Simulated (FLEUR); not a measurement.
# Collinear magnetic orders of Ag/2 ML Fe on Ag(111), hcp site, 3 substrate layers with FLEUR

A self-consistent run ends on one state, which hangs on the start. Several orders of Ag/2 ML Fe on Ag(111), hcp site, 3 substrate layers are started in FLEUR and their energies compared.

Calculated with FLEUR MaX-R8.1; PBE; all-electron FLAPW film, Dirac cores, scalar-relativistic bands.

Most raw output is cut from this account.

## 1. Starting point

The cell holds 6 atoms: 4 Ag and 2 Fe. Its edges and angles: a = 2.889 Å, b = 2.889 Å, c = 24.864 Å, α = 90.0°, β = 90.0°, γ = 120.0°. Pseudomorphic film on a typed substrate lattice, hard-sphere layer spacings, unrelaxed. Vacuum lies along c.

Structure file:

```cif
data_structure
_symmetry_space_group_name_H-M 'P 1'
_symmetry_Int_Tables_number 1
_cell_length_a 2.8889
_cell_length_b 2.8889
_cell_length_c 24.8643
_cell_angle_alpha 90.000
_cell_angle_beta 90.000
_cell_angle_gamma 120.000
_cell_volume 179.71
loop_
_atom_site_label
_atom_site_type_symbol
_atom_site_fract_x
_atom_site_fract_y
_atom_site_fract_z
_atom_site_occupancy
Ag1 Ag 0.00000 0.00000 0.28153 1
Ag2 Ag 0.66667 0.33333 0.37639 1
Ag3 Ag 0.33333 0.66667 0.47126 1
Fe4 Fe 0.66667 0.33333 0.55688 1
Fe5 Fe 0.33333 0.66667 0.63285 1
Ag6 Ag 0.66667 0.33333 0.71847 1
```

## 2. Start 1: ferro ++

The parallel start is the test of whether parallel moments hold.

inpgen writes inp.xml from crystal.txt; cutoffs, mixing, functional, smearing and local orbitals are then set in the file. The k list default-1 (kpts.xml, not shown) is a Γ-centred 12×12×1 mesh; where the ranks do not divide the number of points, some are split in two of half the weight.

inp.xml

```
<?xml version="1.0" encoding="UTF-8" standalone="no"?>
<fleurInput fleurInputVersion="0.39">
   <comment>
      FeAg2
   </comment>
   <calculationSetup>
      <cutoffs Kmax="3.63" Gmax="10.9" GmaxXC="10.9" numbands="0"/>
      <scfLoop itmax="120" minDistance="0.00002" maxIterBroyd="15" imix="Anderson" alpha="0.03" precondParam="0.0" spinf="2.0" sdNocoIR="T"/>
      <coreElectrons ctail="T" frcor="F" kcrel="0" coretail_lmax="0"/>
      <xcFunctional name="pbe" relativisticCorrections="F"/>
      <magnetism jspins="2"/>
      <soc l_soc="F" theta="0.0" phi="0.0" spav="F"/>
      <expertModes spex="0" secvar="F"/>
      <geometryOptimization l_f="F" forcealpha="1.0" forcemix="BFGS" epsdisp="0.00001" epsforce="0.00001"/>
      <ldaU l_linMix="F" mixParam="0.05" spinf="1.0"/>
   </calculationSetup>
   <cell>
      <bzIntegration valenceElectrons="100.0" mode="hist" fermiSmearingEnergy="0.00293995">
         <kPointListSelection listName="default-1"/>
         <xi:include xmlns:xi="http://www.w3.org/2001/XInclude" href="kpts.xml"> </xi:include>
      </bzIntegration>
      <xi:include xmlns:xi="http://www.w3.org/2001/XInclude" href="sym.xml"> </xi:include>
      <filmLattice scale="1.0" dVac="26.51" dTilda="29.01">
         <bravaisMatrixFilm>
            <row-1>    5.4592016751835271    -0.0000005234163420</row-1>
            <row-2>   -2.7296003842937093     4.7278075968099076</row-2>
         </bravaisMatrixFilm>
         <vacuumEnergyParameters vacuum="1" spinUp="-.25" spinDown="-.25"/>
         <vacuumEnergyParameters vacuum="2" spinUp="-.25" spinDown="-.25"/>
      </filmLattice>
   </cell>
   <atomSpecies>
      <species name="Silver (Ag)" element="Ag" atomicNumber="47">
         <mtSphere radius="2.59" gridPoints="857" logIncrement="0.015"/>
         <atomicCutoffs lmax="10" lnonsphr="8"/>
         <electronConfig flipSpins="F">
            <coreConfig>(1s1/2) (2s1/2) (2p1/2) (2p3/2) (3s1/2) (3p1/2) (3p3/2) (4s1/2) (3d3/2) (3d5/2)</coreConfig>
            <valenceConfig>(4p1/2) (4p3/2) (5s1/2) (4d3/2) (4d5/2)</valenceConfig>
            <stateOccupation state="(5s1/2)" spinUp="0.500000" spinDown="0.500000"/>
         </electronConfig>
         <energyParameters s="5" p="5" d="4" f="4"/>
         <lo type="SCLO" l="1" n="4" eDeriv="0"/>
      </species>
      <species name="Iron (Fe) 2.801" element="Fe" atomicNumber="26">
         <mtSphere radius="2.26" gridPoints="747" logIncrement="0.016"/>
         <atomicCutoffs lmax="8" lnonsphr="6"/>
         <electronConfig flipSpins="F">
            <coreConfig>(1s1/2) (2s1/2) (2p1/2) (2p3/2)</coreConfig>
            <valenceConfig>(3s1/2) (3p1/2) (3p3/2) (4s1/2) (3d3/2) (3d5/2)</valenceConfig>
            <stateOccupation state="(3d3/2)" spinUp="1.4005" spinDown="0.9995"/>
            <stateOccupation state="(3d5/2)" spinUp="3.0" spinDown="0.6"/>
         </electronConfig>
         <energyParameters s="4" p="4" d="3" f="4"/>
         <lo type="SCLO" l="0" n="3" eDeriv="0"/>
         <lo type="SCLO" l="1" n="3" eDeriv="0"/>
      </species>
   </atomSpecies>
   <atomGroups>
      <atomGroup species="Silver (Ag)">
         <filmPos label="                   1">.0000000000 .0000000000 -10.2652973733</filmPos>
         <force calculate="T" relaxXYZ="TTT"/>
      </atomGroup>
      <atomGroup species="Silver (Ag)">
         <filmPos label="                   2">-1.000/3.000 1.000/3.000 -5.8078958055</filmPos>
         <force calculate="T" relaxXYZ="TTT"/>
      </atomGroup>
      <atomGroup species="Silver (Ag)">
         <filmPos label="                   3">1.000/3.000 -1.000/3.000 -1.3504942377</filmPos>
         <force calculate="T" relaxXYZ="TTT"/>
      </atomGroup>
      <atomGroup species="Iron (Fe) 2.801">
         <filmPos label="                   4">-1.000/3.000 1.000/3.000 2.6725144824</filmPos>
         <force calculate="T" relaxXYZ="TTT"/>
      </atomGroup>
      <atomGroup species="Iron (Fe) 2.801">
         <filmPos label="                   5">1.000/3.000 -1.000/3.000 6.2423356399</filmPos>
         <force calculate="T" relaxXYZ="TTT"/>
      </atomGroup>
      <atomGroup species="Silver (Ag)">
         <filmPos label="                   6">-1.000/3.000 1.000/3.000 10.2652973733</filmPos>
         <force calculate="T" relaxXYZ="TTT"/>
      </atomGroup>
   </atomGroups>
   <output dos="F" band="F" slice="F">
      <bandDOS minEnergy="-.5*Htr" maxEnergy="0.5*Htr" sigma="0.015" storeEVData="T"/>
      <plotting iplot="0" polar="F">
         <plot TwoD="T" vec1="  1.0  0.0  0.0" vec2="  0.0  1.0  0.0" vec3="  0.0  0.0  1.0" zero="  0.0  0.0 -0.5" file="plot"/>
      </plotting>
      <moessbauerParams electricFieldGradient="F" isomerShift="F" coreHyperfine="F" valenceHyperfine="F"/>
   </output>
</fleurInput>
```

crystal.txt

```
FeAg2
&input film=T cartesian=F /
2.88888511627  -0.00000027698  0.00000000000
-1.44444231826  2.50184803780  0.00000000000
0.00000000000  0.00000000000  1.00000000000
1.8897261246
1.0 1.0 1.0

6
47 0.00000000000  0.00000000000  -10.26529737325
47 0.66666666667  0.33333333333  -5.80789580548
47 0.33333333333  0.66666666667  -1.35049423771
26 0.66666666667  0.33333333333  2.67251448238 : 2.801
26 0.33333333333  0.66666666667  6.24233563993 : 2.801
47 0.66666666667  0.33333333333  10.26529737325

&kpt div1=12 div2=12 div3=1 gamma=T /
```

Run with:

```
$ OMP_NUM_THREADS=1 inpgen -f crystal.txt > inpgen.log  # inp.xml is then edited as shown
$ OMP_NUM_THREADS=1 mpirun -n 4 fleur_MPI > fleur.log
```

It took 5.5 min on 4 MPI ranks of Arm Neoverse V1, shared host; peak memory 0.59 GiB; 22 min of CPU time.

Spin moment in the muffin-tin sphere by atom:

| atom | spin moment in the muffin-tin sphere (μB) |
| --- | --- |
| Ag1 | 0.00 |
| Ag2 | 0.00 |
| Ag3 | 0.01 |
| Fe4 | 2.82 |
| Fe5 | 2.82 |
| Ag6 | 0.01 |

Numbers from this step:

| Item | Value |
| --- | --- |
| free energy | -648032.7311 eV |
| program's band gap on this mesh (in a metal only a level spacing) | 0.01604 eV |
| magnetization | 5.606 μB |
| final state | ferromagnetic |

After 54 cycles the largest moment stands at 2.82 μB.

## 3. Start 2: antiferro +-

An opposed order shows whether neighbours prefer unlike signs.

inp.xml: that of step 2 with these lines changed.

```diff
@@ -56,2 +56,15 @@
       </species>
+      <species name="Iron (Fe) -2.801" element="Fe" atomicNumber="26">
+         <mtSphere radius="2.26" gridPoints="747" logIncrement="0.016"/>
+         <atomicCutoffs lmax="8" lnonsphr="6"/>
+         <electronConfig flipSpins="F">
+            <coreConfig>(1s1/2) (2s1/2) (2p1/2) (2p3/2)</coreConfig>
+            <valenceConfig>(3s1/2) (3p1/2) (3p3/2) (4s1/2) (3d3/2) (3d5/2)</valenceConfig>
+            <stateOccupation state="(3d3/2)" spinUp="0.9995" spinDown="1.4005"/>
+            <stateOccupation state="(3d5/2)" spinUp="0.6" spinDown="3.0"/>
+         </electronConfig>
+         <energyParameters s="4" p="4" d="3" f="4"/>
+         <lo type="SCLO" l="0" n="3" eDeriv="0"/>
+         <lo type="SCLO" l="1" n="3" eDeriv="0"/>
+      </species>
    </atomSpecies>
@@ -74,3 +87,3 @@
       </atomGroup>
-      <atomGroup species="Iron (Fe) 2.801">
+      <atomGroup species="Iron (Fe) -2.801">
          <filmPos label="                   5">1.000/3.000 -1.000/3.000 6.2423356399</filmPos>
```

crystal.txt: that of step 2 with these lines changed.

```diff
@@ -13,3 +13,3 @@
 26 0.66666666667  0.33333333333  2.67251448238 : 2.801
-26 0.33333333333  0.66666666667  6.24233563993 : 2.801
+26 0.33333333333  0.66666666667  6.24233563993 : -2.801
 47 0.66666666667  0.33333333333  10.26529737325
```

It took 6.9 min on 4 MPI ranks; peak memory 0.59 GiB.

Spin moment in the muffin-tin sphere by atom:

| atom | spin moment in the muffin-tin sphere (μB) |
| --- | --- |
| Ag1 | 0.00 |
| Ag2 | 0.00 |
| Ag3 | 0.02 |
| Fe4 | 2.59 |
| Fe5 | -2.63 |
| Ag6 | -0.03 |

This step gave:

```yaml
free_energy: -648032.3902 eV
program_s_band_gap_on_this_mesh_in_a_metal_only_a_level_spacing: 0.005259 eV
magnetization: -0.0828 μB
final_state: antiferromagnetic
```

It lies 170 meV a seeded atom over the first start, and its largest moment is 2.63 μB against 2.82 μB.

## 4. Start 3: no spin polarisation

A spinless run gives the zero against which the gain from the moments is read.

inp.xml: that of step 3 with these lines changed.

```diff
@@ -10,3 +10,3 @@
       <xcFunctional name="pbe" relativisticCorrections="F"/>
-      <magnetism jspins="2"/>
+      <magnetism jspins="1"/>
       <soc l_soc="F" theta="0.0" phi="0.0" spav="F"/>
@@ -43,3 +43,3 @@
       </species>
-      <species name="Iron (Fe) 2.801" element="Fe" atomicNumber="26">
+      <species name="Iron (Fe)" element="Fe" atomicNumber="26">
          <mtSphere radius="2.26" gridPoints="747" logIncrement="0.016"/>
@@ -49,17 +49,4 @@
             <valenceConfig>(3s1/2) (3p1/2) (3p3/2) (4s1/2) (3d3/2) (3d5/2)</valenceConfig>
-            <stateOccupation state="(3d3/2)" spinUp="1.4005" spinDown="0.9995"/>
-            <stateOccupation state="(3d5/2)" spinUp="3.0" spinDown="0.6"/>
-         </electronConfig>
-         <energyParameters s="4" p="4" d="3" f="4"/>
-         <lo type="SCLO" l="0" n="3" eDeriv="0"/>
-         <lo type="SCLO" l="1" n="3" eDeriv="0"/>
-      </species>
-      <species name="Iron (Fe) -2.801" element="Fe" atomicNumber="26">
-         <mtSphere radius="2.26" gridPoints="747" logIncrement="0.016"/>
-         <atomicCutoffs lmax="8" lnonsphr="6"/>
-         <electronConfig flipSpins="F">
-            <coreConfig>(1s1/2) (2s1/2) (2p1/2) (2p3/2)</coreConfig>
-            <valenceConfig>(3s1/2) (3p1/2) (3p3/2) (4s1/2) (3d3/2) (3d5/2)</valenceConfig>
-            <stateOccupation state="(3d3/2)" spinUp="0.9995" spinDown="1.4005"/>
-            <stateOccupation state="(3d5/2)" spinUp="0.6" spinDown="3.0"/>
+            <stateOccupation state="(3d3/2)" spinUp="1.200000" spinDown="1.200000"/>
+            <stateOccupation state="(3d5/2)" spinUp="1.800000" spinDown="1.800000"/>
          </electronConfig>
@@ -83,3 +70,3 @@
       </atomGroup>
-      <atomGroup species="Iron (Fe) 2.801">
+      <atomGroup species="Iron (Fe)">
          <filmPos label="                   4">-1.000/3.000 1.000/3.000 2.6725144824</filmPos>
@@ -87,3 +74,3 @@
       </atomGroup>
-      <atomGroup species="Iron (Fe) -2.801">
+      <atomGroup species="Iron (Fe)">
          <filmPos label="                   5">1.000/3.000 -1.000/3.000 6.2423356399</filmPos>
```

crystal.txt: that of step 3 with these lines changed.

```diff
@@ -12,4 +12,4 @@
 47 0.33333333333  0.66666666667  -1.35049423771
-26 0.66666666667  0.33333333333  2.67251448238 : 2.801
-26 0.33333333333  0.66666666667  6.24233563993 : -2.801
+26 0.66666666667  0.33333333333  2.67251448238
+26 0.33333333333  0.66666666667  6.24233563993
 47 0.66666666667  0.33333333333  10.26529737325
```

Elapsed: 2.9 min, on 4 MPI ranks; peak memory 0.4 GiB.

This step gave:

```
free energy                                                       : -648031.5278 eV
program's band gap on this mesh (in a metal only a level spacing) : 0.01606 eV
final state                                                       : non-magnetic (no spin polarisation)
```

It lies 602 meV a seeded atom over the first start.

## 5. Ranking

Free energies are divided by the number of seeded atoms.

Orders:

| start | final state | typed order kept | energy over the lowest (meV a seeded atom) | largest sphere moment (μB) | net moment (μB a primitive cell) | mesh matched | CPU time (s) |
| --- | --- | --- | --- | --- | --- | --- | --- |
| ferro ++ | ferromagnetic | yes | 0 | 2.82 | 5.606 | yes | 1326 |
| antiferro +- | antiferromagnetic | yes | 170.4 | 2.633 | 0.08281 | yes | 1661 |
| no spin polarisation | non-magnetic | - | 601.6 | 0 | 0 | yes | 690.6 |

## 6. Spin–orbit coupling, moments along z

Spin–orbit coupling ties the spins to the lattice and lets orbital moments form.

A new self-consistent run of the start ferro ++, with the moments along z.

inp.xml: that of step 2 with these lines changed.

```diff
@@ -6,3 +6,3 @@
    <calculationSetup>
-      <cutoffs Kmax="3.63" Gmax="10.9" GmaxXC="10.9" numbands="0"/>
+      <cutoffs Kmax="3.63" Gmax="10.9" GmaxXC="10.9" numbands="220"/>
       <scfLoop itmax="120" minDistance="0.00002" maxIterBroyd="15" imix="Anderson" alpha="0.03" precondParam="0.0" spinf="2.0" sdNocoIR="T"/>
@@ -11,3 +11,3 @@
       <magnetism jspins="2"/>
-      <soc l_soc="F" theta="0.0" phi="0.0" spav="F"/>
+      <soc l_soc="T" theta="0.0" phi="0.0" spav="F"/>
       <expertModes spex="0" secvar="F"/>
```

crystal.txt: that of step 2 with these lines changed.

```diff
@@ -16,2 +16,3 @@
 
+&soc 0.0000000 0.0000000 /
 &kpt div1=12 div2=12 div3=1 gamma=T /
```

Run time: 34 min. Hardware: 4 MPI ranks; peak memory 1.2 GiB; 2.3 h of CPU time.

Spin moment in the muffin-tin sphere by atom:

| atom | spin moment in the muffin-tin sphere (μB) |
| --- | --- |
| Ag1 | 0.00 |
| Ag2 | 0.00 |
| Ag3 | 0.01 |
| Fe4 | 2.82 |
| Fe5 | 2.81 |
| Ag6 | 0.01 |

Read from the output:

```
free energy                                                       : -648033.2578 eV
program's band gap on this mesh (in a metal only a level spacing) : 0 eV
magnetization                                                     : 5.599 μB
final state                                                       : ferromagnetic
orbital moment along the spin                                     : 0.07672 μB
```

Orbital moment in the sphere, along the spin axis by atom:

| atom | orbital moment in the sphere, along the spin axis (μB) |
| --- | --- |
| Ag1 | -0.0001 |
| Ag2 | -0.0001 |
| Ag3 | 0.0029 |
| Fe4 | 0.0767 |
| Fe5 | 0.0822 |
| Ag6 | 0.0019 |

## 7. Outcome

| Property | Result |
| --- | --- |
| lowest state found | ferromagnetic (typed ferro ++) |
| largest site spin moment | 2.82 μB |
| next finished state | antiferromagnetic, 170 meV a seeded atom higher |
| energy gained by spin polarisation | 602 meV a seeded atom |
| orbital moment on the atom of largest spin, along its spin (spin–orbit run) | 0.0767 μB |

**Reading.** The lowest state found is ferromagnetic, reached from the start ferro ++, with moments up to 2.82 μB. The next finished state costs 170 meV a seeded atom. The orbital moment is parallel to the spin. This is the lowest of 3 finished starts, no proof of the ground state. A substrate of 3 unrelaxed layers is a model; thickness and relaxation can move these numbers.

[Logs and program files are shortened in this print: banners, set-up blocks, solver, clock and traceback lines can be left out without a mark of their own.]

[Logs are printed without paths, hosts, clocks, repeated set-up lines and the standing remarks that a program may print on its own settings, such as how far it seeks lower states.]

[Hosts, paths, dates, database ids (printed as entryN), source tags and the programs' standing remarks are cut or masked in the printed files.]

[Where a cell is said to come from a database of computed structures, the database is the Materials Project.]
